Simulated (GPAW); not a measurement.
## O/Hf(0001): converging a work function

How do cutoff, mesh, smearing and the dipole layer change the work function of O/Hf(0001)?

Method: GPAW, PAW setups; slab in vacuum, in GPAW 26.7.0.

**1. The starting structure**

The cell holds 5 atoms: 4 Hf and 1 O. Cell: a = 3.200 Å, b = 3.200 Å, c = 25.141 Å, α = 90.0°, β = 90.0°, γ = 60.0°. Vacuum lies along c.

**2. Relaxing the atoms**

The atoms are relaxed first, since the surface dipole, and with it the work function, follows the positions of the outer layers. The lowest 2 atoms are held at bulk positions and keep their forces.

Contents of run.py:

```python
import json
import numpy as np
from ase import Atoms
from ase.constraints import FixAtoms
from ase.optimize import BFGS
from gpaw import GPAW, PW

slab = Atoms(
    ['Hf', 'Hf', 'Hf', 'Hf', 'O'],
    positions=[
        [3.20000, 1.84752, 8.00000],
        [0.00000, 0.00000, 10.53120],
        [3.20000, 1.84752, 13.06240],
        [0.00000, 0.00000, 15.59360],
        [1.60000, 0.92376, 17.14110]],
    cell=[[3.2, 0.0, 0.0], [1.6, 2.77128, 0.0], [0.0, 0.0, 25.1411]],
    pbc=[True, True, False])

slab.calc = GPAW(mode=PW(500), xc='PBE', kpts={'size': (11, 11, 1), 'gamma': True},
                 occupations={'name': 'fermi-dirac', 'width': 0.1}, nbands='140%',
                 convergence={'density': 0.0001}, maxiter=200,
                 poissonsolver={'dipolelayer': 'xy'},
                 symmetry={'tolerance': 1e-3, 'extra_ids': [1, 1, 0, 0, 0]}, txt='slab.txt')
result = {}
slab.set_constraint(FixAtoms([0, 1]))
path = []
opt = BFGS(slab, maxstep=0.2)
opt.attach(lambda: path.append((slab.get_potential_energy(), slab.positions.tolist(), slab.get_forces().tolist())))
result['relaxed'] = bool(opt.run(fmax=0.05, steps=30))
result['path'] = path
energy = slab.get_potential_energy()
fermi = slab.calc.get_fermi_level()
v = slab.calc.get_electrostatic_potential().mean((0, 1)) - fermi
n = slab.calc.get_pseudo_density().mean((0, 1))
L = slab.cell[2, 2]
z = np.arange(len(v)) * L / len(v)
low, high = slab.positions[:, 2].min(), slab.positions[:, 2].max()
below, above = np.interp([low - 5.8, high + 5.8], z, v)
slopes = [np.interp(x, z, np.gradient(v, z)) for x in (low - 5.8, high + 5.8)]
eps = np.array([[slab.calc.get_eigenvalues(k, s) for k in range(len(slab.calc.get_ibz_k_points()))]
                for s in range(slab.calc.get_number_of_spins())]) - fermi
top, bottom = eps[eps < 0].max(), eps[eps > 0].min()
dipole = slab.get_dipole_moment()[2]
print(f'energy {energy:.4f} eV, Fermi level {fermi:.4f} eV, dipole {dipole:.5f} e A')
print(f'potential 5.8 A off the faces, from the Fermi level: lower {below:.4f} eV, upper {above:.4f} eV')
print(f'slope of the potential there: lower {slopes[0]:.5f}, upper {slopes[1]:.5f} eV/A')
print(f'nearest levels on the mesh: {top:.4f} and {bottom:.4f} eV')
print('magnetic moment', round(slab.get_magnetic_moment(), 3))
result.update(energy=energy, fermi=fermi, dipole=dipole, below=below, above=above, slopes=slopes, edges=[top, bottom],
              z=z.tolist(), v=v.tolist(), n=n.tolist(), positions=slab.positions.tolist(),
              forces=slab.get_forces(apply_constraint=False).tolist(), moments=slab.get_magnetic_moments().tolist())
json.dump(result, open('result.json', 'w'))
```

Run with:

```sh
$ OMP_NUM_THREADS=1 OPENBLAS_NUM_THREADS=1 python run.py
```

What it wrote:

```text
Step          Energy          fmax
BFGS:    0      -36.346884        5.870577
BFGS:    1      -37.228735        4.791681
BFGS:    2      -38.334614        0.746065
BFGS:    3      -38.353598        0.636339
BFGS:    4      -38.366485        0.544417
BFGS:    5      -38.395427        0.415603
BFGS:    6      -38.399016        0.172280
BFGS:    7      -38.399704        0.088887
BFGS:    8      -38.400111        0.119269
BFGS:    9      -38.402095        0.195207
BFGS:   10      -38.404524        0.216089
BFGS:   11      -38.406211        0.145051
BFGS:   12      -38.406917        0.041540
energy -38.3107 eV, Fermi level 1.7239 eV, dipole -0.00738 e A
potential 5.8 A off the faces, from the Fermi level: lower 4.4162 eV, upper 4.5458 eV
slope of the potential there: lower -0.00096, upper -0.00045 eV/A
nearest levels on the mesh: -0.0039 and 0.0308 eV
magnetic moment 0.0
```

The job ended after 27 min (1 thread of Arm Neoverse V1, shared host; peak memory 0.28 GiB).

Step by step:

```tsv
step	energy less that of the first step (eV)	largest force (eV/Å)
1	0.0000	5.8706
2	-0.8804	4.7917
3	-1.9869	0.7461
4	-2.0064	0.6363
5	-2.0193	0.5444
6	-2.0481	0.4156
7	-2.0516	0.1723
8	-2.0523	0.0889
9	-2.0527	0.1193
10	-2.0546	0.1952
11	-2.0571	0.2161
12	-2.0589	0.1451
13	-2.0597	0.0415
```

The atoms that moved most (Å):

```tsv
atom	dx	dy	dz	length
O5	0.000	0.000	-0.426	0.426
Hf4	0.000	0.000	0.179	0.179
Hf3	0.000	0.000	0.055	0.055
```

Final coordinates:

```xyz
5
Lattice="3.2000 0.0000 0.0000 1.6000 2.7713 0.0000 0.0000 0.0000 25.1411" Properties=species:S:1:pos:R:3
Hf    3.2000    1.8475    8.0000
Hf    0.0000    0.0000   10.5312
Hf    3.2000    1.8475   13.1175
Hf    0.0000    0.0000   15.7723
O     1.6000    0.9238   16.7147
```

This step gave:

| Item | Value |
| --- | --- |
| dipole along the normal | -0.007382 e·Å |
| levels nearest the Fermi level on the mesh | -0.003891, 0.03079 eV from the Fermi level |
| upper work function | 4.546 eV |
| lower work function | 4.416 eV |

The electrostatic potential energy of an electron (without an applied field's), less the Fermi level, planar mean oscillates, so the rows of the table below give means over windows of 1 Å about each position, cut where the curve ends. Its maxima inside the range that stand out by 2 % of the span (Å: eV): 9.3: -0.411, 11.8: -0.319, 14.4: 0.524. Its minima: 8.0: -22.8, 10.5: -22.6, 13.1: -22.4, 15.7: -23.3.

The electrostatic potential energy of an electron (without an applied field's), less the Fermi level, planar mean by z; means over each step:

```tsv
z (Å)	electrostatic potential energy of an electron (without an applied field's), less the Fermi level, planar mean (eV)
0	4.44
1	4.42
2	4.42
3	4.41
4	4.40
5	4.31
6	3.45
7	-2.99
8	-18.6
9	-3.34
10	-11.4
11	-12.8
12	-2.31
13	-17.8
14	-4.27
15	-6.69
16	-19.2
17	-5.76
18	4.09
19	4.53
20	4.55
21	4.55
22	4.55
23	4.55
24	4.55
25	4.53
```

The pseudo valence density, planar mean oscillates, so the rows of the table below give means over windows of 2.61 Å about each position, cut where the curve ends. Its maxima inside the range that stand out by 2 % of the span (Å: e/Å³): 8.0: 1.18, 10.6: 1.14, 13.0: 1.15, 15.8: 1.21, 16.6: 0.932. Its minima: 9.3: 0.193, 11.9: 0.180, 14.5: 0.181, 16.4: 0.879.

Pseudo valence density, planar mean against z; means over each step:

```tsv
z (Å)	pseudo valence density, planar mean (e/Å³)
1.30	2.1e-6
3.92	6.9e-4
6.53	0.185
9.14	0.553
11.75	0.528
14.36	0.501
16.97	0.564
19.58	8.5e-4
22.19	0
```

The relaxation lowered the energy of the cell by 2.06 eV (energies extrapolated to zero smearing; the optimiser's log prints free energies). The largest force left on a free atom is 0.042 eV/Å.

**3. The slab's potential**

The work function is the vacuum plateau of the electrostatic potential less the Fermi level; a dipole layer lets the two faces have plateaus of their own.

Edit run.py of step 2 so:

```diff
@@ -3,4 +3,2 @@
 from ase import Atoms
-from ase.constraints import FixAtoms
-from ase.optimize import BFGS
 from gpaw import GPAW, PW
@@ -12,5 +10,5 @@
         [0.00000, 0.00000, 10.53120],
-        [3.20000, 1.84752, 13.06240],
-        [0.00000, 0.00000, 15.59360],
-        [1.60000, 0.92376, 17.14110]],
+        [3.20000, 1.84752, 13.11754],
+        [-0.00000, -0.00000, 15.77234],
+        [1.60000, 0.92376, 16.71470]],
     cell=[[3.2, 0.0, 0.0], [1.6, 2.77128, 0.0], [0.0, 0.0, 25.1411]],
@@ -20,12 +18,6 @@
                  occupations={'name': 'fermi-dirac', 'width': 0.1}, nbands='140%',
-                 convergence={'density': 0.0001}, maxiter=200,
+                 convergence={'density': 1e-05}, maxiter=200,
                  poissonsolver={'dipolelayer': 'xy'},
-                 symmetry={'tolerance': 1e-3, 'extra_ids': [1, 1, 0, 0, 0]}, txt='slab.txt')
+                 symmetry={'tolerance': 1e-3}, txt='slab.txt')
 result = {}
-slab.set_constraint(FixAtoms([0, 1]))
-path = []
-opt = BFGS(slab, maxstep=0.2)
-opt.attach(lambda: path.append((slab.get_potential_energy(), slab.positions.tolist(), slab.get_forces().tolist())))
-result['relaxed'] = bool(opt.run(fmax=0.05, steps=30))
-result['path'] = path
 energy = slab.get_potential_energy()
```

What it wrote:

```text
energy -38.3108 eV, Fermi level 1.7240 eV, dipole -0.00737 e A
potential 5.8 A off the faces, from the Fermi level: lower 4.4163 eV, upper 4.5454 eV
slope of the potential there: lower -0.00096, upper -0.00046 eV/A
nearest levels on the mesh: -0.0036 and 0.0307 eV
magnetic moment 0.0
```

It took 2.6 min on 1 thread; peak memory 0.28 GiB.

Numbers from this step:

```
dipole along the normal                    : -0.007369 e·Å
levels nearest the Fermi level on the mesh : -0.003646, 0.03065 eV from the Fermi level
upper work function                        : 4.545 eV
```

The electrostatic potential energy of an electron (without an applied field's), less the Fermi level, planar mean oscillates, so the rows of the table below give means over windows of 1 Å about each position, cut where the curve ends. Its maxima inside the range that stand out by 2 % of the span (Å: eV): 9.3: -0.411, 11.8: -0.319, 14.4: 0.524. Its minima: 8.0: -22.8, 10.5: -22.6, 13.1: -22.4, 15.7: -23.3.

The electrostatic potential energy of an electron (without an applied field's), less the Fermi level, planar mean by z; means over each step:

z (Å), electrostatic potential energy of an electron (without an applied field's), less the Fermi level, planar mean (eV) and a bar from the least value:
```
        0        4.4 ##############################
        1        4.4 ##############################
        2        4.4 ##############################
        3        4.4 ##############################
        4        4.4 ##############################
        5        4.3 ##############################
        6        3.5 #############################
        7       -3.0 ####################
        8      -18.6 #
        9       -3.3 ####################
       10      -11.4 ##########
       11      -12.8 ########
       12       -2.3 #####################
       13      -17.8 ##
       14       -4.3 ###################
       15       -6.7 ################
       16      -19.2 
       17       -5.8 #################
       18        4.1 #############################
       19        4.5 ##############################
       20        4.5 ##############################
       21        4.5 ##############################
       22        4.5 ##############################
       23        4.5 ##############################
       24        4.5 ##############################
       25        4.5 ##############################
```

The pseudo valence density, planar mean by z:

z (Å), pseudo valence density, planar mean (e/Å³) and a bar:
```
      3.5       0.00 
      4.0       0.00 
      4.5       0.00 
      5.0       0.00 
      5.5       0.01 
      6.0       0.02 #
      6.5       0.05 #
      7.0       0.15 ####
      7.5       0.54 ##############
      8.0       1.17 ##############################
      8.5       0.56 ##############
      9.0       0.22 ######
      9.5       0.21 #####
     10.0       0.52 #############
     10.5       1.13 #############################
     11.0       0.59 ###############
     11.5       0.22 ######
     12.0       0.19 #####
     12.5       0.42 ###########
     13.0       1.10 ############################
     13.5       0.72 ##################
     14.0       0.25 ######
     14.5       0.18 #####
     15.0       0.30 ########
     15.5       0.89 #######################
     16.0       1.08 ############################
     16.5       0.91 #######################
     17.0       0.62 ################
     17.5       0.12 ###
     18.0       0.02 #
     18.5       0.00 
     19.0       0.00 
     19.5       0.00 
     20.0       0.00
```

Force by atom:

```tsv
atom	x (eV/Å)	y (eV/Å)	z (eV/Å)	size
Hf1	0.000	0.000	0.575	0.575
Hf2	0.000	0.000	-0.533	0.533
Hf3	0.000	0.000	0.002	0.002
Hf4	0.000	0.000	0.042	0.042
O5	0.000	0.000	-0.037	0.037
```

The potential is flat to 9.6e-4 eV/Å where it is read, so the vacuum is wide enough.

**4. Cutoff 200**

The cutoff limits how sharply the smooth valence waves can vary, which tells mostly near the atoms.

Edit run.py of step 3 so:

```diff
@@ -16,3 +16,3 @@
 
-slab.calc = GPAW(mode=PW(500), xc='PBE', kpts={'size': (11, 11, 1), 'gamma': True},
+slab.calc = GPAW(mode=PW(200), xc='PBE', kpts={'size': (11, 11, 1), 'gamma': True},
                  occupations={'name': 'fermi-dirac', 'width': 0.1}, nbands='140%',
```

What it wrote:

```text
energy -13.5047 eV, Fermi level 1.8873 eV, dipole 0.00125 e A
potential 5.8 A off the faces, from the Fermi level: lower 4.4701 eV, upper 4.2810 eV
slope of the potential there: lower -0.01480, upper 0.00169 eV/A
nearest levels on the mesh: -0.0028 and 0.0466 eV
magnetic moment 0.0
```

Elapsed: 34 s, on 1 thread; peak memory 0.16 GiB.

The run finished. A setting was moved off its sound value on purpose, so it serves as a test and not as the result.

The fault put into the input: a cutoff under that of the base run: the energy of the cell lies 25 eV from the base value (ecut = 200).

The two runs compared:

```tsv
quantity	this run	sound run	difference
upper work function (eV)	4.2810	4.5454	-0.264
lower work function (eV)	4.4701	4.4163	0.0538
```

The two runs differ clearly in the upper work function: 4.28 eV against 4.55 eV.

**5. Cutoff 300**

The cutoff limits how sharply the smooth valence waves can vary, which tells mostly near the atoms.

Edit run.py of step 4 so:

```diff
@@ -16,3 +16,3 @@
 
-slab.calc = GPAW(mode=PW(200), xc='PBE', kpts={'size': (11, 11, 1), 'gamma': True},
+slab.calc = GPAW(mode=PW(300), xc='PBE', kpts={'size': (11, 11, 1), 'gamma': True},
                  occupations={'name': 'fermi-dirac', 'width': 0.1}, nbands='140%',
```

What it wrote:

```text
energy -31.4775 eV, Fermi level 1.7615 eV, dipole -0.00255 e A
potential 5.8 A off the faces, from the Fermi level: lower 4.4217 eV, upper 4.4967 eV
slope of the potential there: lower 0.00025, upper 0.00615 eV/A
nearest levels on the mesh: -0.0036 and 0.0446 eV
magnetic moment 0.0
```

Elapsed: 68 s, on 1 thread; peak memory 0.19 GiB.

The run finished. A setting was moved off its sound value on purpose, so it serves as a test and not as the result.

The fault put into the input: a cutoff under that of the base run: the energy of the cell lies 6.8 eV from the base value (ecut = 300).

Side by side:

```tsv
quantity	this run	sound run	difference
upper work function (eV)	4.4967	4.5454	-0.0487
lower work function (eV)	4.4217	4.4163	0.00536
```

One result that differs is the upper work function, 4.50 eV against 4.55 eV.

**6. Cutoff 700: ecut = 700**

The cutoff limits how sharply the smooth valence waves can vary, which tells mostly near the atoms.

Edit run.py of step 5 so:

```diff
@@ -16,3 +16,3 @@
 
-slab.calc = GPAW(mode=PW(300), xc='PBE', kpts={'size': (11, 11, 1), 'gamma': True},
+slab.calc = GPAW(mode=PW(700), xc='PBE', kpts={'size': (11, 11, 1), 'gamma': True},
                  occupations={'name': 'fermi-dirac', 'width': 0.1}, nbands='140%',
```

What it wrote:

```text
energy -38.7252 eV, Fermi level 1.7227 eV, dipole -0.00726 e A
potential 5.8 A off the faces, from the Fermi level: lower 4.4135 eV, upper 4.5491 eV
slope of the potential there: lower -0.00037, upper 0.00004 eV/A
nearest levels on the mesh: -0.0036 and 0.0302 eV
magnetic moment 0.0
```

Wall time 3.2 min (1 thread); peak memory 0.37 GiB.

This step gave:

```
dipole along the normal                    : -0.007262 e·Å
levels nearest the Fermi level on the mesh : -0.003567, 0.03024 eV from the Fermi level
upper work function                        : 4.549 eV
lower work function                        : 4.414 eV
```

The electrostatic potential energy of an electron (without an applied field's), less the Fermi level, planar mean oscillates, so the rows of the table below give means over windows of 1 Å about each position, cut where the curve ends. Its maxima inside the range that stand out by 2 % of the span (Å: eV): 9.3: -0.377, 11.9: -0.340, 14.5: 0.512. Its minima: 8.0: -22.8, 10.5: -22.7, 13.0: -22.1, 15.8: -23.4.

Table of electrostatic potential energy of an electron (without an applied field's), less the Fermi level, planar mean by z; means over each step:

```tsv
z (Å)	electrostatic potential energy of an electron (without an applied field's), less the Fermi level, planar mean (eV)
0	4.44
1	4.41
2	4.41
3	4.41
4	4.40
5	4.31
6	3.45
7	-2.98
8	-18.6
9	-3.33
10	-11.4
11	-12.8
12	-2.30
13	-17.8
14	-4.28
15	-6.67
16	-19.2
17	-5.74
18	4.09
19	4.53
20	4.55
21	4.55
22	4.55
23	4.55
24	4.55
25	4.53
```

Table of pseudo valence density, planar mean by z:

```tsv
z (Å)	pseudo valence density, planar mean (e/Å³)
3.5	8.7e-5
4.0	2.7e-4
4.5	8.1e-4
5.0	0.00244
5.5	0.00713
6.0	0.0200
6.5	0.0512
7.0	0.148
7.5	0.540
8.0	1.17
8.5	0.548
9.0	0.222
9.5	0.216
10.0	0.515
10.5	1.16
11.0	0.582
11.5	0.219
12.0	0.190
12.5	0.419
13.0	1.10
13.5	0.709
14.0	0.246
14.5	0.181
15.0	0.296
15.5	0.891
16.0	1.08
16.5	0.910
17.0	0.618
17.5	0.122
18.0	0.0195
18.5	0.00335
19.0	6.1e-4
19.5	1.2e-4
```

Force by atom:

```tsv
atom	x (eV/Å)	y (eV/Å)	z (eV/Å)	size
Hf1	0.000	0.000	0.575	0.575
Hf2	0.000	0.000	-0.534	0.534
Hf3	0.000	0.000	0.002	0.002
Hf4	0.000	0.000	0.050	0.050
O5	0.000	0.000	-0.096	0.096
```

The upper face's work function is 4.549 eV, against 4.545 eV in the first plane-wave PBE run at this geometry.

**7. K mesh 4×4**

The mesh in the plane samples the bands: a metal's Fermi level needs it dense, and band edges must lie on it.

Edit run.py of step 6 so:

```diff
@@ -16,3 +16,3 @@
 
-slab.calc = GPAW(mode=PW(700), xc='PBE', kpts={'size': (11, 11, 1), 'gamma': True},
+slab.calc = GPAW(mode=PW(500), xc='PBE', kpts={'size': (4, 4, 1), 'gamma': True},
                  occupations={'name': 'fermi-dirac', 'width': 0.1}, nbands='140%',
```

What it wrote:

```text
energy -38.3564 eV, Fermi level 1.7409 eV, dipole -0.01071 e A
potential 5.8 A off the faces, from the Fermi level: lower 4.3321 eV, upper 4.5292 eV
slope of the potential there: lower -0.00090, upper -0.00047 eV/A
nearest levels on the mesh: -0.0571 and 0.0525 eV
magnetic moment 0.0
```

The job ended after 44 s (1 thread; peak memory 0.23 GiB).

The run finished with changed settings (kpts = [4, 4]); it serves as a test.

The two runs compared:

```tsv
quantity	this run	sound run	difference
dipole along the normal (e·Å)	-0.010706	-0.0073692	-0.00334
upper work function (eV)	4.5292	4.5454	-0.0162
lower work function (eV)	4.3321	4.4163	-0.0842
```

The two runs differ clearly in the lower work function: 4.33 eV against 4.42 eV.

**8. K mesh 7×7**

The mesh in the plane samples the bands: a metal's Fermi level needs it dense, and band edges must lie on it.

Edit run.py of step 7 so:

```diff
@@ -16,3 +16,3 @@
 
-slab.calc = GPAW(mode=PW(500), xc='PBE', kpts={'size': (4, 4, 1), 'gamma': True},
+slab.calc = GPAW(mode=PW(500), xc='PBE', kpts={'size': (7, 7, 1), 'gamma': True},
                  occupations={'name': 'fermi-dirac', 'width': 0.1}, nbands='140%',
```

What it wrote:

```text
energy -38.2949 eV, Fermi level 1.7177 eV, dipole -0.00698 e A
potential 5.8 A off the faces, from the Fermi level: lower 4.4192 eV, upper 4.5404 eV
slope of the potential there: lower -0.00095, upper -0.00046 eV/A
nearest levels on the mesh: -0.0143 and 0.0189 eV
magnetic moment 0.0
```

Wall time 83 s (1 thread); peak memory 0.25 GiB.

The run finished with changed settings (kpts = [7, 7]); it serves as a test.

The two runs compared:

```tsv
quantity	this run	sound run	difference
dipole along the normal (e·Å)	-0.0069792	-0.0073692	3.9e-4
upper work function (eV)	4.5404	4.5454	-0.00503
lower work function (eV)	4.4192	4.4163	0.00294
```

(Part 1 of 2 ends here.)

[Logs are printed without paths, hosts, clocks, repeated set-up lines and the standing remarks that a program may print on its own settings, such as how far it seeks lower states.]

[Hosts, paths, dates, database ids (printed as entryN), source tags and the programs' standing remarks are cut or masked in the printed files.]
